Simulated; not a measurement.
# 1T-NiO2 monolayer in a perpendicular field

Wanted: the out-of-plane response of the 1T-NiO2 monolayer. A positive field points along +c.

Main program and level: unnamed code; plane-wave DFT, PBE-D3(BJ), built-in PAW.

## Step 1: The structure

The cell holds 3 atoms: 2 O and 1 Ni. Its edges and angles: a = 2.590 Å, b = 2.590 Å, c = 34.990 Å, α = 90.0°, β = 90.0°, γ = 120.0°. Vacuum lies along c.

## Step 2: Relaxing the slab

The starting cell is a guess, so the in-plane lattice and the atoms are relaxed first, with the slab cut off from its images along the normal.

input.yaml reads:

```yaml
crystal:
  lattice:
    - [2.589848, 0.0, 0.0]
    - [-1.294924, 2.2428741599, 0.0]
    - [0.0, 0.0, 34.9898191986]
  atoms:
    - { symbol: O, position: [0.6666666667, 0.3333333333, 0.4715657405] }
    - { symbol: Ni, position: [0.0, 0.0, 0.5] }
    - { symbol: O, position: [0.3333333333, 0.6666666667, 0.5284342595] }
  periodic: [true, true, false]
kpoints:
  mp_grid: { grid: [12, 12, 1] }
hamiltonian:
  xc: pbe
  dispersion: d3bj
scf:
  occupations: { method: fermi_dirac, width: 0.05 }
  convergence: { dr2_threshold: 1.0e-09 }
relax:
  f_tol: 0.004
  max_steps: 90
  cell: {}
output:
  write_potential: true
  write_density: true
  volumetric_format: npy
```

The run is started by

```sh
dft run input.yaml --threads 2 --pin off --max-ram 3072MiB --backend cpu --events-out ev --progress --plain --runs-dir out
```

Numbers of over 12 decimals in the logs are rounded to 6 here.

What it wrote:

```text
Warning: relax.cell: scf.convergence.dr2_threshold = 1e-9 eV is looser than the 2.0868728378e-10 eV advised for a relaxation that steers and ends on the stress (1e-10 eV for each atom of the cell: 3, times the square of relax.cell.stress_2d_tol = 0.05 N/m over 12.0 Å (the atoms' height at the walk's start and 5 Å past either face), 4.170e-2 GPa, over a crystal's default 0.05). What an SCF threshold leaves in a stress goes as its square root, and in the free energy as the threshold itself, and one threshold admits the most on a small cell: [figures from the program's tests cut] Set scf.convergence.dr2_threshold to 2.0868728378e-10 eV or tighter. [rest of the remark cut]
Engine: dft, aarch64-unknown-linux-gnu
Pseudopotentials: kind: paw
Pseudopotential: O, paw, valence charge 6, recommended cutoff 420 eV (normal), O.paw
Pseudopotential: Ni, paw, valence charge 18, recommended cutoff 420 eV (normal), Ni.paw
Functional definition: PBE
  parameter kappa = 0.804
  parameter beta = 0.066725
  exchange = pbe_x(kappa = kappa, mu = beta*pi^2/3)
  correlation = pbe_c(beta = beta)
Crystal: 3 atoms, lattice volume = 203.245 Å³
Basis set: ecut = 420 eV, 4071 PW (Γ), exchange–correlation on 36×36×480 points (8 copies of the dense FFT grid, shifted against one another)
Bands: 19, of which v1, the nominal top of the filled ones, is band 15 counted from 1 (14 counted from 0)
Symmetry: 12 space group operations
Space group: P-3m1 (ITA 164), of the structure as read, at distance tolerance 5.9e-5 Å
k-points: 19 of 144
Non-local potential: O, projectors of the file, l = 0: 2, l = 1: 2, l = 2: 1
Non-local potential: Ni, projectors of the file, l = 0: 3, l = 1: 2, l = 2: 3, l = 3: 1
PAW form: soft (Blöchl's): semilocal exchange-correlation on the pseudo side does not see the compensation charge
PAW one-centre angular grid: O, 110 points (default); XC on 64 Gauss nodes
PAW one-centre angular grid: Ni, 590 points (default); XC on 64 Gauss nodes
Initial density: superposition of atomic densities (neutral atoms: chi_scale 0, normalization atom), corrected by the library's trained network
Initial wavefunctions: pseudopotential atomic-orbital guess
Functional: x = pbe(κ = 0.804, μ = 0.219515), c = pbe(β = 0.066725)
SCF iter   1: F=—  HF=-6971.460604 eV  |F-HF|=—  |Δ(HF+E_count)|=         —  Δρ=5.18e-3  dr2=2.92e-2  ethr=1.77e-3  ⟨swp⟩=12.5  Hψ=3018  notcnv=0
preconditioner: auto → Resta (q_TF=auto, 1.983 Å⁻¹)  ε∞=1.9  [insulator: Δε(μ)=1.811 eV  Ē_g=12.916 eV  σ=0.050 eV  W_gap=1.00  n_scr=22 (ndim 8)  ℏωp=12.2 eV  f_vac=0.856  D(μ)=0.00/eV (n_scr^D=0)  ε∞_Penn≈1.9  vacuum switching on, ρ_ref=1.2e-2 e/Å³]
SCF iter   2: F=—  HF=-6971.473820 eV  |F-HF|=—  |Δ(HF+E_count)|=   1.32e-2  Δρ=9.29e-3  dr2=1.29e-1  ethr=9.74e-5  ⟨swp⟩=4.7  Hψ=1198  notcnv=0
SCF iter   3: F=—  HF=-6971.458373 eV  |F-HF|=—  |Δ(HF+E_count)|=   1.54e-2  Δρ=2.24e-3  dr2=5.57e-3  ethr=9.74e-5  ⟨swp⟩=3.6  Hψ=899  notcnv=0
SCF iter   4: F=—  HF=-6971.458030 eV  |F-HF|=—  |Δ(HF+E_count)|=   3.43e-4  Δρ=3.29e-4  dr2=9.28e-5  ethr=1.86e-5  ⟨swp⟩=3.8  Hψ=709  notcnv=0
SCF iter   5: F=—  HF=-6971.458108 eV  |F-HF|=—  |Δ(HF+E_count)|=   7.80e-5  Δρ=9.62e-5  dr2=9.72e-6  ethr=3.09e-7  ⟨swp⟩=3.5  Hψ=959  notcnv=0
SCF iter   6: F=—  HF=-6971.458118 eV  |F-HF|=—  |Δ(HF+E_count)|=   1.04e-5  Δρ=2.68e-5  dr2=9.15e-7  ethr=3.24e-8  ⟨swp⟩=3.8  Hψ=934  notcnv=0
SCF iter   7: F=—  HF=-6971.458104 eV  |F-HF|=—  |Δ(HF+E_count)|=   1.43e-5  Δρ=3.97e-6  dr2=2.54e-8  ethr=3.05e-9  ⟨swp⟩=3.4  Hψ=706  notcnv=0
SCF iter   8: F=—  HF=-6971.458104 eV  |F-HF|=—  |Δ(HF+E_count)|=   2.42e-7  Δρ=1.04e-6  dr2=1.72e-9  ethr=8.48e-11  ⟨swp⟩=2.5  Hψ=676  notcnv=0
SCF iter   9: F=-6971.458104 eV  HF=-6971.458104 eV  |F-HF|=6.37e-11  |Δ(HF+E_count)|=   5.44e-8  Δρ=3.14e-7  dr2=1.29e-10  ethr=3.33e-12  ⟨swp⟩=12.5  Hψ=2903  notcnv=0
SCF 1 converged in 9 iterations: F = -6971.458104 eV  dr2 = 1.29e-10
  greatest PAW one-centre occupation: 1.000 electrons in one spin orbital (limit 2), on the Ni atom at site 1 (counted from 0), in its partial waves of l = 0
relax step   1: F+E_penalty+E_count = -6971.45810449 eV  Δ(F+E_penalty+E_count) = +0.000e0 eV  max|allowed force component| = 1.324e0 eV/Å  Δτ_max = 0.0000 Å  P = +23.816 N/m  Ω = 203.245 Å³  fix = [c, alpha, beta]  reactions: c +0.000 N/m  (9 SCF iters, accepted)
Crystal: 3 atoms, lattice volume = 216.768 Å³
Basis set: ecut = 420 eV, 4323 PW (Γ), exchange–correlation on 36×36×480 points (8 copies of the dense FFT grid, shifted against one another)
Initial density: handed on by an earlier stage of this run
Initial wavefunctions: those handed on with the density
iter 1 solved again at ethr=3.52e-4 eV; its pass at ethr=3.10e-3 eV (dr2=1.06e-1 eV) is discarded
SCF iter   1: F=—  HF=-6971.848597 eV  |F-HF|=—  |Δ(HF+E_count)|=         —  Δρ=8.30e-3  dr2=1.07e-1  ethr=3.52e-4  ⟨swp⟩=2.8  Hψ=2805  notcnv=0  defer=1
preconditioner: auto → Resta (q_TF=auto, 1.962 Å⁻¹)  ε∞=1.9  [insulator: Δε(μ)=1.608 eV  Ē_g=12.467 eV  σ=0.050 eV  W_gap=1.00  n_scr=20 (ndim 8)  ℏωp=11.8 eV  f_vac=0.860  D(μ)=0.00/eV (n_scr^D=0)  ε∞_Penn≈1.9  vacuum switching on, ρ_ref=1.1e-2 e/Å³]
SCF iter   2: F=—  HF=-6971.900070 eV  |F-HF|=—  |Δ(HF+E_count)|=   5.15e-2  Δρ=1.81e-2  dr2=5.23e-1  ethr=3.52e-4  ⟨swp⟩=3.7  Hψ=814  notcnv=0  recentre
SCF iter   3: F=—  HF=-6971.837788 eV  |F-HF|=—  |Δ(HF+E_count)|=   6.23e-2  Δρ=3.07e-3  dr2=1.11e-2  ethr=3.52e-4  ⟨swp⟩=4.3  Hψ=1035  notcnv=0
SCF iter   4: F=—  HF=-6971.837842 eV  |F-HF|=—  |Δ(HF+E_count)|=   5.43e-5  Δρ=5.88e-4  dr2=2.03e-4  ethr=3.69e-5  ⟨swp⟩=2.7  Hψ=717  notcnv=0
SCF iter   5: F=—  HF=-6971.838009 eV  |F-HF|=—  |Δ(HF+E_count)|=   1.67e-4  Δρ=1.55e-4  dr2=2.93e-5  ethr=6.75e-7  ⟨swp⟩=3.3  Hψ=866  notcnv=0
SCF iter   6: F=—  HF=-6971.838053 eV  |F-HF|=—  |Δ(HF+E_count)|=   4.45e-5  Δρ=4.35e-5  dr2=2.35e-6  ethr=9.76e-8  ⟨swp⟩=3.6  Hψ=828  notcnv=0
SCF iter   7: F=—  HF=-6971.838043 eV  |F-HF|=—  |Δ(HF+E_count)|=   1.01e-5  Δρ=1.09e-5  dr2=1.65e-7  ethr=7.83e-9  ⟨swp⟩=3.3  Hψ=623  notcnv=0
SCF iter   8: F=—  HF=-6971.838043 eV  |F-HF|=—  |Δ(HF+E_count)|=   2.20e-7  Δρ=4.37e-6  dr2=2.90e-8  ethr=5.50e-10  ⟨swp⟩=2.8  Hψ=702  notcnv=0
SCF iter   9: F=-6971.838043 eV  HF=-6971.838043 eV  |F-HF|=1.51e-10  |Δ(HF+E_count)|=   9.98e-9  Δρ=3.93e-7  dr2=1.71e-10  ethr=3.33e-12  ⟨swp⟩=10.9  Hψ=3299  notcnv=0
SCF 2 converged in 9 iterations: F = -6971.838043 eV  dr2 = 1.71e-10
[...]
relax step   4: F+E_penalty+E_count = -6971.99969496 eV  Δ(F+E_penalty+E_count) = -2.292e-3 eV  max|allowed force component| = 3.982e-2 eV/Å  Δτ_max = 0.0015 Å  P = +0.174 N/m  Ω = 234.703 Å³  energy of the carried Pulay correction = -2.400e-2 eV  fix = [c, alpha, beta]  reactions: c +0.000 N/m  (8 SCF iters, accepted)
[...]
relax step   5: F+E_penalty+E_count = -6971.99968827 eV  Δ(F+E_penalty+E_count) = +6.686e-6 eV  max|allowed force component| = 4.384e-3 eV/Å  Δτ_max = 0.0015 Å  P = +0.001 N/m  Ω = 234.838 Å³  energy of the carried Pulay correction = -2.410e-2 eV  fix = [c, alpha, beta]  reactions: c +0.000 N/m  (7 SCF iters, accepted)
[...]
relax step   6: F+E_penalty+E_count = -6971.99970681 eV  Δ(F+E_penalty+E_count) = -1.853e-5 eV  max|allowed force component| = 1.384e-5 eV/Å  Δτ_max = 0.0003 Å  P = -0.001 N/m  Ω = 234.813 Å³  energy of the carried Pulay correction = -2.408e-2 eV  fix = [c, alpha, beta]  reactions: c -0.000 N/m  (6 SCF iters, accepted)
[...]
relax step   7: F+E_penalty+E_count = -6972.06548828 eV  Δ(F+E_penalty+E_count) = -6.578e-2 eV  max|allowed force component| = 1.141e-2 eV/Å  Δτ_max = 0.0000 Å  P = +1.819 N/m  Ω = 234.813 Å³  fix = [c, alpha, beta]  reactions: c +0.000 N/m  stress off target by 1.82e0 N/m on what of the cell is left free  SCF on the basis re-selected at this cell (its energy is not comparable with the rows above)  (8 SCF iters)
[...]
relax step   8: F+E_penalty+E_count = -6972.06952325 eV  Δ(F+E_penalty+E_count) = -4.035e-3 eV  max|allowed force component| = 1.350e-3 eV/Å  Δτ_max = 0.0086 Å  P = +0.403 N/m  Ω = 238.309 Å³  energy of the carried Pulay correction = -2.740e-3 eV  fix = [c, alpha, beta]  reactions: c +0.000 N/m  (10 SCF iters, accepted)
[...]
relax step   9: F+E_penalty+E_count = -6972.06901451 eV  Δ(F+E_penalty+E_count) = +5.087e-4 eV  max|allowed force component| = 2.482e-3 eV/Å  Δτ_max = 0.0025 Å  P = -0.005 N/m  Ω = 239.347 Å³  energy of the carried Pulay correction = -3.618e-3 eV  fix = [c, alpha, beta]  reactions: c -0.000 N/m  (7 SCF iters, accepted)
iter 1 solved again at ethr=1.51e-7 eV; its pass at ethr=3.10e-3 eV (dr2=4.53e-5 eV) is discarded
SCF iter   1: F=—  HF=-6972.065716 eV  |F-HF|=—  |Δ(HF+E_count)|=         —  Δρ=2.56e-4  dr2=5.23e-6  ethr=1.51e-7  ⟨swp⟩=5.6  Hψ=4237  notcnv=0
preconditioner: auto → Resta (q_TF=auto, 1.930 Å⁻¹)  ε∞=1.9  [insulator: Δε(μ)=1.320 eV  Ē_g=11.798 eV  σ=0.050 eV  W_gap=1.00  n_scr=20 (ndim 8)  ℏωp=11.3 eV  f_vac=0.859  D(μ)=0.00/eV (n_scr^D=0)  ε∞_Penn≈1.9  vacuum switching on, ρ_ref=1.0e-2 e/Å³]
SCF iter   2: F=—  HF=-6972.070220 eV  |F-HF|=—  |Δ(HF+E_count)|=   4.50e-3  Δρ=1.29e-4  dr2=2.69e-6  ethr=1.74e-8  ⟨swp⟩=3.1  Hψ=833  notcnv=0
SCF iter   3: F=—  HF=-6972.072091 eV  |F-HF|=—  |Δ(HF+E_count)|=   1.87e-3  Δρ=1.15e-4  dr2=1.77e-5  ethr=8.96e-9  ⟨swp⟩=3.8  Hψ=964  notcnv=0  recentre
SCF iter   4: F=—  HF=-6972.072727 eV  |F-HF|=—  |Δ(HF+E_count)|=   6.35e-4  Δρ=1.68e-5  dr2=1.19e-7  ethr=8.96e-9  ⟨swp⟩=3.7  Hψ=888  notcnv=0
SCF iter   5: F=—  HF=-6972.072848 eV  |F-HF|=—  |Δ(HF+E_count)|=   1.21e-4  Δρ=2.13e-6  dr2=9.27e-9  ethr=3.96e-10  ⟨swp⟩=3.2  Hψ=772  notcnv=0
iter 6 met the thresholds in force, and the SCF goes on: an eigenvalue changes by 2.42 meV, over its tolerance of 1.02 meV (output.eigenvalues, Limitations)
SCF iter   6: F=-6972.072848 eV  HF=-6972.072848 eV  |F-HF|=1.09e-7  |Δ(HF+E_count)|=   2.89e-7  Δρ=2.31e-7  dr2=6.28e-11  ethr=3.33e-12  ⟨swp⟩=18.5  Hψ=3586  notcnv=0
SCF iter   7: F=-6972.072848 eV  HF=-6972.072848 eV  |F-HF|=3.25e-9  |Δ(HF+E_count)|=   1.06e-7  Δρ=1.69e-7  dr2=4.61e-11  ethr=1.00e-12  ⟨swp⟩=10.2  Hψ=2663  notcnv=0
SCF 10 converged in 7 iterations: F = -6972.072848 eV  dr2 = 4.61e-11
relax step  10: F+E_penalty+E_count = -6972.07284824 eV  Δ(F+E_penalty+E_count) = -3.834e-3 eV  max|allowed force component| = 2.357e-3 eV/Å  Δτ_max = 0.0000 Å  P = +0.027 N/m  Ω = 239.347 Å³  fix = [c, alpha, beta]  reactions: c +0.000 N/m  stress off target by 2.66e-2 N/m on what of the cell is left free  SCF on the basis re-selected at this cell (its energy is not comparable with the rows above)  (7 SCF iters)
basis re-selected at this cell: Δ(F+E_penalty+E_count) = -3.834e-3 eV, ΔP = +0.032 N/m vs the last step (what re-selecting the basis moved, of the pressure what is left beyond the Pulay correction that the steps carried, after the strain that the cell walked since its last selection, with what the two solves' SCF thresholds leave and, on support functions, any second-order correction that the steps lacked; it is no m [...]
WARN: The output density's exchange-correlation potential varies sharply where the density is thin. Do not read a vacuum level from v_tot or v_xc, or from such a field of the output density. On a cell that repeats whose density bears no net charge and no dipole along the vacuum's axis use v_es (v_loc + v_h of the components); under efield.dipole_correction with no amplitude use v_es + v_field, which holds any externa [...]
SCF converged after 7 iterations
an eigenvalue changed by more than its tolerance at an iteration that met the thresholds in force, so the SCF went on 1 time: the last check found none over its tolerance
Free energy (F): -6972.072848 eV
Harris-Foulkes:  -6972.072848 eV  (|F-HF|=3.25e-9)
Internal energy: -6972.072848 eV  (E = F + TS)
E sigma→0 (E₀):  -6972.072848 eV
Entropy (-TS):   -0.000000 eV (-0.000 meV/atom)
Fermi energy:    -7.444016 eV
--- Per-component energies (eV) ---
  E_band       = -959.164027
  E_kinetic    = 623.120822
  E_local      = -98739.162627  (includes V_loc(G=0)·N_el)
  E_nonlocal   = 722.028628
  E_hartree    = 48652.975220
  E_xc         = -230.862684
  E_vxc        = -295.655020  (∫ρ·V_xc dr)
  E_paw        = -1934.113634  (= ΣΔE_a)
  E_vpaw       = -575.450481  (= ΣTr[D̂ρ^β])
  E_aug_tail   = 0.004814  (compensation charges beyond the density's cutoff)
  E_ewald      = 43934.248921
  E_disp       = -0.312308  (pairwise vdW)
  E_smearing   = -0.000000  (= −TS)
  E_closure    = 0.000000  (closes the sum)
  Σ components = -6972.072848   (vs F -6972.072848, Δ=0.00e0)
--- Forces (eV/Å), atoms counted from 1 ---
  atom   1  O      0.00000000     0.00000000     0.00235695
  atom   2  Ni     0.00000000     0.00000000     0.00000000
  atom   3  O     -0.00000000    -0.00000000    -0.00235695
  max |Σ_I F_I| component: 9.25e-18 eV/Å
--- 2D stress c σ (N/m, compression-positive) ---
        0.026567      -0.000000       0.000000
       -0.000000       0.026567       0.000000
        0.000000       0.000000       0.000000
  P = ½ c Tr σ = 0.0266 N/m
--- Band table (eV; the first three rows and the last of 19) ---
  k-point 0: bands = [... 11 lower, -9.3095, -9.0037, -9.0037, -8.1992, -5.6968, -5.6968, -0.8258, -0.3464]
  k-point 1: bands = [... 11 lower, -9.1909, -9.1115, -8.8712, -8.1316, -5.9265, -5.7487, -0.5965, -0.1781]
  k-point 2: bands = [... 11 lower, -9.3236, -8.8135, -8.7129, -8.1333, -6.4482, -5.8545, 0.0235, 0.3175]
  k-point 18: bands = [... 11 lower, -10.7132, -9.7249, -8.7186, -8.7186, -6.4418, -6.4418, 6.3711, 6.3847]
  the weakly bound empty levels are not read free of the cell's end (no_gap_told)
--- Relaxed structure (8 steps of the walk, 8 accepted, 2 SCFs on fresh bases) ---
  F+E_penalty+E_count = -6972.07284824 eV   max|allowed force component| = 2.357e-3 eV/Å   (the final SCF, on the basis selected at the relaxed cell)
  cell:  # Å, volume = 239.3470 Å³
    - [2.810463, 0.0, 0]
    - [-1.405231, 2.433932, 0]
    - [0, 0, 34.9898191986]
  atoms:
    - { symbol: O, position: [0.666667, 0.333333, 0.472963] }
    - { symbol: Ni, position: [0, 0, 0.5] }
    - { symbol: O, position: [0.333333, 0.666667, 0.527037] }
```

The job ended after 29 s (2 threads of Arm Neoverse V1, shared host; peak memory 0.5 GiB).

This run has no spin polarisation, although Ni can carry a moment.

The steps of the relaxation:

```csv
step,energy less that of the first step (eV),largest force component (eV/Å),volume (Å³)
1,0.0000,1.3236,203.25
2,-0.3799,0.6992,216.77
3,-0.5393,0.1796,232.58
4,-0.5416,0.0398,234.70
5,-0.5416,0.0044,234.84
6,-0.5416,0.0000,234.81
7*,-0.6074,0.0114,234.81
8,-0.6114,0.0014,238.31
9,-0.6109,0.0025,239.35
10*,-0.6147,0.0024,239.35
```

Relaxation steps marked * repeat the geometry before them on a plane-wave basis chosen anew for their cell, so energy and pressure can jump there.

The run keeps the 12 symmetry operations that it works with, so distortions that break them were not tested.

```csv
cell as run,before,after,change
a (Å),2.590,2.810,+8.5 %
b (Å),2.590,2.810,+8.5 %
```

The atoms that moved most (Å, along periodic axes as changes of fractional coordinates times the final cell, across vacuum about the mean position):

```csv
atom,dx,dy,dz,length
O1,0.000,0.000,0.049,0.049
O3,0.000,0.000,-0.049,0.049
```

The relaxed structure:

```cif
data_structure
_symmetry_space_group_name_H-M 'P 1'
_symmetry_Int_Tables_number 1
_cell_length_a 2.8105
_cell_length_b 2.8105
_cell_length_c 34.9898
_cell_angle_alpha 90.000
_cell_angle_beta 90.000
_cell_angle_gamma 120.000
_cell_volume 239.35
loop_
_atom_site_label
_atom_site_type_symbol
_atom_site_fract_x
_atom_site_fract_y
_atom_site_fract_z
_atom_site_occupancy
O1 O 0.66667 0.33333 0.47296 1
Ni2 Ni 0.00000 0.00000 0.50000 1
O3 O 0.33333 0.66667 0.52704 1
```

The lattice constant a goes from 2.590 to 2.810 Å.

(Continued in part 2 of 2.)

[Logs are printed without paths, hosts, clocks, repeated set-up lines and the standing remarks that a program may print on its own settings, such as how far it seeks lower states.]

[Hosts, paths, dates, database ids (printed as entryN), source tags and the programs' standing remarks are cut or masked in the printed files.]

[Maps of the electrostatic potential energy from the program leave out the sawtooth potential of an applied field or a dipole correction, so their vacuum need not be flat; planar profiles and work functions include it.]
